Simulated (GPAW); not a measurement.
# BN in line between two Ti chains: transmission at several levels, part 2 of 2

How well does BN in line between two Ti chains conduct at low bias, and how far do basis and functional move the answer?

GPAW 26.7.0; GPAW LCAO, PAW setups; Landauer transmission from Green's functions with principal layers (ASE), zero bias.

So far, transmission at the Fermi level (one spin): step 2 (GPAW, dzp, PBE, GPAW) 1.52; step 3 (basis szp(dzp), PBE, GPAW) 1.52; step 4 (basis sz(dzp), PBE, GPAW) 1.53; step 5 (revPBE) 1.50.

**8. SCF mesh 1×1×1, k-points along the lead 4, functional LDA**

The SCF mesh sets the Fermi level of the repeated cell. The lead's own mesh along the current sets its density and potential; where the lead is aligned to the junction's end layer, a rigid shift drops out. The functional moves levels against the Fermi level.

This step: GPAW LCAO, PAW setups; Landauer transmission from Green's functions with principal layers (ASE), zero bias (GPAW 26.7.0).

The input, run.py:

```python
import json
import numpy as np
from ase import Atoms
from ase.transport.calculators import TransportCalculator
from gpaw import GPAW, FermiDirac
from gpaw.lcao.tools import get_lcao_hamiltonian
from scipy.linalg import eigh

# The junction with lead layers at both ends, along the third cell vector
device = Atoms(
    ['Ti', 'Ti', 'Ti', 'Ti', 'Ti', 'Ti', 'Ti', 'B', 'N', 'Ti', 'Ti', 'Ti', 'Ti', 'Ti', 'Ti', 'Ti'],
    positions=[
        [4.50000, 4.50000, 1.15000],
        [4.50000, 4.50000, 3.45000],
        [4.50000, 4.50000, 5.75000],
        [4.50000, 4.50000, 8.05000],
        [4.50000, 4.50000, 10.35000],
        [4.50000, 4.50000, 12.65000],
        [4.50000, 4.50000, 14.95000],
        [4.50000, 4.50000, 16.83000],
        [4.50000, 4.50000, 18.11000],
        [4.50000, 4.50000, 19.78500],
        [4.50000, 4.50000, 22.08500],
        [4.50000, 4.50000, 24.38500],
        [4.50000, 4.50000, 26.68500],
        [4.50000, 4.50000, 28.98500],
        [4.50000, 4.50000, 31.28500],
        [4.50000, 4.50000, 33.58500]],
    cell=[[9.0, 0.0, 0.0], [0.0, 9.0, 0.0], [0.0, 0.0, 34.735]],
    pbc=True)

# One principal layer of the lead: the first 5 atoms of the device
lead = Atoms(
    ['Ti', 'Ti', 'Ti', 'Ti', 'Ti'],
    positions=[
        [4.50000, 4.50000, 1.15000],
        [4.50000, 4.50000, 3.45000],
        [4.50000, 4.50000, 5.75000],
        [4.50000, 4.50000, 8.05000],
        [4.50000, 4.50000, 10.35000]],
    cell=[[9.0, 0.0, 0.0], [0.0, 9.0, 0.0], [0.0, 0.0, 11.5]],
    pbc=True)

settings = dict(mode='lcao', basis='dzp', xc='LDA', h=0.18,
                occupations=FermiDirac(0.1), maxiter=250,
                mixer=dict(beta=0.1, nmaxold=8, weight=100.0),
                convergence=dict(density=0.0001))
energies = np.arange(-3, 3 + 1e-9, 0.075)
eta = 0.0001
n1, n2 = 1, 1
# k and -k transmit alike, so half of the mesh across the current serves
mesh = [(i, j) for i in range(n1) for j in range(n2) if (i, j) <= (-i % n1, -j % n2)]
weights = np.array([1 if (i, j) == (-i % n1, -j % n2) else 2 for i, j in mesh]) / (n1 * n2)

# [... helper functions left out ...]
fermi_lead = ground_state(lead, (1, 1, 4), 'lead.txt')
fermi_device = ground_state(device, (1, 1, 1), 'device.txt')
# [... loop over the mesh left out, but for ...]
        # Shift the lead onto the potential of the device's first layer
        shift = ((H[:, 0, 0] - H0[:, 0, 0]) / S0[0, 0]).real.mean()
# [...]
kT = 8.617333e-5 * 300
bias = [0.1, 0.2, 0.5, 1.0, 1.5, 2.0]
# [... integrals and printing left out ...]
```

Command:

```sh
$ OMP_NUM_THREADS=1 OPENBLAS_NUM_THREADS=1 python run.py
```

What it wrote:

```text
basis functions: device 432, principal layer 145
Fermi level: lead -2.2120 eV, device -2.3238 eV; lead shifted by -0.0292 eV
largest coupling past the next layer 2.50e-07 eV, largest misfit of the first layer 0.048 eV
  E-E_F (eV)   T (one spin)  [channel counts left out]
    -3.000    1.1624e-08
    -2.925    1.1615e-08
    -2.850    1.1650e-08
    -2.775    1.1776e-08
    -2.700    1.0904e-08
    -2.625    4.9439e-03
    -2.550    9.7135e-03
    -2.475    1.4443e-02
    -2.400    1.8499e-02
    -2.325    2.1579e-02
    -2.250    2.3722e-02
    -2.175    2.5145e-02
    -2.100    2.6068e-02
    -2.025    2.6650e-02
    -1.950    2.6962e-02
    -1.875    2.7003e-02
[...]
2.475    3.9376e-02
     2.550    3.7675e-02
     2.625    3.5335e-02
     2.700    3.0816e-02
     2.775    3.5398e-02
     2.850    3.7051e-02
     2.925    3.7589e-02
     3.000    3.7415e-02
conductance at 300 K: 1.5658 G0 a cell; thermopower -0.2433 uV/K
current from the zero-bias T(E) at 0.1 V: 12.119 uA
current from the zero-bias T(E) at 0.2 V: 24.166 uA
current from the zero-bias T(E) at 0.5 V: 59.299 uA
current from the zero-bias T(E) at 1.0 V: 113.8 uA
current from the zero-bias T(E) at 1.5 V: 164.72 uA
current from the zero-bias T(E) at 2.0 V: 197.47 uA
```

Elapsed: 6.1 min, on 1 thread of Arm Neoverse N1, shared host; peak memory 2 GiB.

The run finished with changed settings (scf_mesh = [1, 1, 1], lead_nz = 4 and xc = "LDA"); it serves as a test.

The two runs compared:

| quantity | this run | sound run | difference |
| --- | --- | --- | --- |
| conductance (G₀) | 1.5658 | 1.5129 | 0.0529 |
| largest coupling past the next principal layer (eV) | 2.503e-7 | 1.944e-7 | 5.6e-8 |
| largest misfit of the first principal layer (eV) | 0.048425 | 0.085104 | -0.0367 |
| shift that aligns the lead (eV) | -0.029151 | -0.010724 | -0.0184 |
| transmission at the Fermi level (one spin) | 1.5719 | 1.5194 | 0.0525 |

The two runs differ clearly in the largest misfit of the first principal layer: 0.0484 eV against 0.0851 eV.

**9. Potential alignment off, SCF mesh 1×1×6**

Without the shift, lead and junction are matched by their Fermi levels alone. The SCF mesh sets the Fermi level of the repeated cell.

Changes to run.py since step 8:

```diff
@@ -43,3 +43,3 @@
 
-settings = dict(mode='lcao', basis='dzp', xc='LDA', h=0.18,
+settings = dict(mode='lcao', basis='dzp', xc='PBE', h=0.18,
                 occupations=FermiDirac(0.1), maxiter=250,
@@ -55,7 +55,7 @@
 # [... helper functions left out ...]
-fermi_lead = ground_state(lead, (1, 1, 4), 'lead.txt')
-fermi_device = ground_state(device, (1, 1, 1), 'device.txt')
+fermi_lead = ground_state(lead, (1, 1, 10), 'lead.txt')
+fermi_device = ground_state(device, (1, 1, 6), 'device.txt')
 # [... loop over the mesh left out, but for ...]
-        # Shift the lead onto the potential of the device's first layer
-        shift = ((H[:, 0, 0] - H0[:, 0, 0]) / S0[0, 0]).real.mean()
+        # Lead and device are aligned by their Fermi levels alone
+        shift = 0.0
 # [...]
```

What it wrote:

```text
basis functions: device 432, principal layer 145
Fermi level: lead -2.0137 eV, device -2.1180 eV; lead shifted by 0.0000 eV
largest coupling past the next layer 1.94e-07 eV, largest misfit of the first layer 0.077 eV
  E-E_F (eV)   T (one spin)  [channel counts left out]
    -3.000    4.0259e-06
    -2.925    4.1875e-06
    -2.850    4.4072e-06
    -2.775    4.7839e-06
    -2.700    6.3025e-06
    -2.625    6.2358e-03
    -2.550    1.2327e-02
    -2.475    1.7249e-02
    -2.400    2.0526e-02
    -2.325    2.2634e-02
    -2.250    2.4082e-02
    -2.175    2.5224e-02
    -2.100    2.6165e-02
    -2.025    2.6965e-02
    -1.950    2.7576e-02
    -1.875    2.7912e-02
[...]
2.475    4.9780e-02
     2.550    4.7828e-02
     2.625    4.4480e-02
     2.700    3.9191e-02
     2.775    3.3620e-02
     2.850    4.2355e-02
     2.925    6.2199e-02
     3.000    2.5718e-01
conductance at 300 K: 1.5179 G0 a cell; thermopower 0.3759 uV/K
current from the zero-bias T(E) at 0.1 V: 11.746 uA
current from the zero-bias T(E) at 0.2 V: 23.408 uA
current from the zero-bias T(E) at 0.5 V: 57.229 uA
current from the zero-bias T(E) at 1.0 V: 109.04 uA
current from the zero-bias T(E) at 1.5 V: 157.02 uA
current from the zero-bias T(E) at 2.0 V: 187.66 uA
```

Run time: 13 min. Hardware: 1 thread; peak memory 2 GiB.

This step gave:

```
conductance                                    : 1.518 G₀
largest coupling past the next principal layer : 1.94e-7 eV
largest misfit of the first principal layer    : 0.07733 eV
shift that aligns the lead                     : 0 eV
transmission at the Fermi level (one spin)     : 1.525
```

One spin. Transmission, zone mean against energy, zero at the Fermi level:

| energy (eV) | transmission, zone mean |
| --- | --- |
| -3.00 | 4.0e-6 |
| -2.77 | 4.8e-6 |
| -2.55 | 0.0123 |
| -2.40 | 0.0205 |
| -2.17 | 0.0252 |
| -1.95 | 0.0276 |
| -1.73 | 0.0273 |
| -1.57 | 0.0246 |
| -1.35 | 0.0457 |
| -1.12 | 0.849 |
| -0.90 | 1.21 |
| -0.75 | 1.23 |
| -0.53 | 1.15 |
| -0.30 | 1.32 |
| -0.07 | 1.52 |
| 0.00 | 1.53 |
| 0.07 | 1.50 |
| 0.30 | 1.42 |
| 0.53 | 1.42 |
| 0.75 | 1.09 |
| 0.90 | 0.0528 |
| 1.12 | 0.0574 |
| 1.35 | 0.0620 |
| 1.57 | 0.0634 |
| 1.73 | 0.0622 |
| 1.95 | 0.0583 |
| 2.17 | 0.0542 |
| 2.40 | 0.0509 |
| 2.55 | 0.0478 |
| 2.77 | 0.0336 |
| 3.00 | 0.257 |

Not self-consistent under bias; the bias window is split evenly. The current through one cell, from the zero-bias transmission by bias:

| bias (V) | current through one cell, from the zero-bias transmission (μA) |
| --- | --- |
| 0.100 | 11.7 |
| 0.200 | 23.4 |
| 0.500 | 57.2 |
| 1.000 | 109 |
| 1.500 | 157 |
| 2.000 | 188 |

Table of transmission of the three most open eigenchannels by energy, zero at the Fermi level:

| energy (eV) | channel 1 | channel 2 | channel 3 |
| --- | --- | --- | --- |
| -3.00 | 4.0e-6 | 0 | 0 |
| -2.85 | 4.4e-6 | 0 | 0 |
| -2.70 | 6.3e-6 | 5.4e-10 | 0 |
| -2.55 | 0.0123 | 4.3e-6 | 0 |
| -2.33 | 0.0226 | 4.4e-6 | 0 |
| -2.17 | 0.0252 | 4.7e-6 | 0 |
| -2.02 | 0.0270 | 4.9e-6 | 0 |
| -1.88 | 0.0279 | 5.3e-6 | 0 |
| -1.73 | 0.0273 | 5.6e-6 | 0 |
| -1.57 | 0.0246 | 6.0e-6 | 0 |
| -1.35 | 0.0168 | 0.0145 | 0.0145 |
| -1.20 | 0.343 | 0.343 | 0.0102 |
| -1.05 | 0.487 | 0.487 | 0.00266 |
| -0.90 | 0.594 | 0.594 | 0.0180 |
| -0.75 | 0.604 | 0.604 | 0.0225 |
| -0.60 | 0.562 | 0.562 | 0.0295 |
| -0.38 | 0.599 | 0.599 | 0.0394 |
| -0.23 | 0.682 | 0.682 | 0.0451 |
| -0.07 | 0.734 | 0.734 | 0.0495 |
| 0.00 | 0.736 | 0.736 | 0.0508 |
| 0.07 | 0.725 | 0.725 | 0.0514 |
| 0.23 | 0.692 | 0.692 | 0.0508 |
| 0.38 | 0.682 | 0.682 | 0.0488 |
| 0.60 | 0.665 | 0.665 | 0.0462 |
| 0.75 | 0.520 | 0.520 | 0.0459 |
| 0.90 | 0.0471 | 0.00552 | 6.1e-5 |
| 1.05 | 0.0495 | 0.00614 | 4.8e-5 |
| 1.20 | 0.0524 | 0.00667 | 3.4e-5 |
| 1.35 | 0.0549 | 0.00706 | 4.0e-5 |
| 1.57 | 0.0560 | 0.00737 | 5.4e-5 |
| 1.73 | 0.0547 | 0.00739 | 6.8e-5 |
| 1.88 | 0.0524 | 0.00722 | 8.9e-5 |
| 2.02 | 0.0499 | 0.00688 | 1.2e-4 |
| 2.17 | 0.0476 | 0.00644 | 1.7e-4 |
| 2.33 | 0.0458 | 0.00604 | 2.6e-4 |
| 2.55 | 0.0423 | 0.00485 | 7.1e-4 |
| 2.70 | 0.0370 | 0.00107 | 0.00107 |
| 2.85 | 0.0358 | 0.00655 | 5.1e-10 |
| 3.00 | 0.218 | 0.0392 | 0 |

The conductance, 1.52 G₀, lies 0.3 % above that of the dzp run.

**10. Summary of results**

```
conductance                                        : 1.51 G₀
transmission at the Fermi level, mean of the spins : 1.52
```

In the dzp basis the junction conducts 1.51 G₀ at 300 K, with T = 1.52 a spin at the Fermi level; the sz basis reaches that conductance within 10 %. At the Fermi level the three most open eigenchannels pass 0.73, 0.73 and 0.051. Measured against the first run (dzp), the nearest curve is that of dzp-revPBE (r.m.s. 0.026) and the farthest that of sz (0.29). Over the compared runs wall time goes from 268 s (sz) to 626 s (dzp-revPBE), on a shared host. The geometry was built from estimated bond lengths and not relaxed, so the numbers describe this model structure. The run had no spin polarisation, so a magnetic state, which chains and small molecules with open shells often have, wasn't tested. An evenly spaced straight chain is an idealisation: free chains tend to dimerise, zigzag or, where a band edge lies near the Fermi level, turn magnetic. The currents use the zero-bias T(E) throughout, which holds only while the bias is small against the distance to the nearest feature. The thermopower isn't quoted: it samples T(E) farther from the Fermi level than the conductance does, and the energy grid wasn't tested for it.

[Logs are printed without paths, hosts, clocks, repeated set-up lines and the standing remarks that a program may print on its own settings, such as how far it seeks lower states.]

[Hosts, paths, dates, database ids (printed as entryN), source tags and the programs' standing remarks are cut or masked in the printed files.]
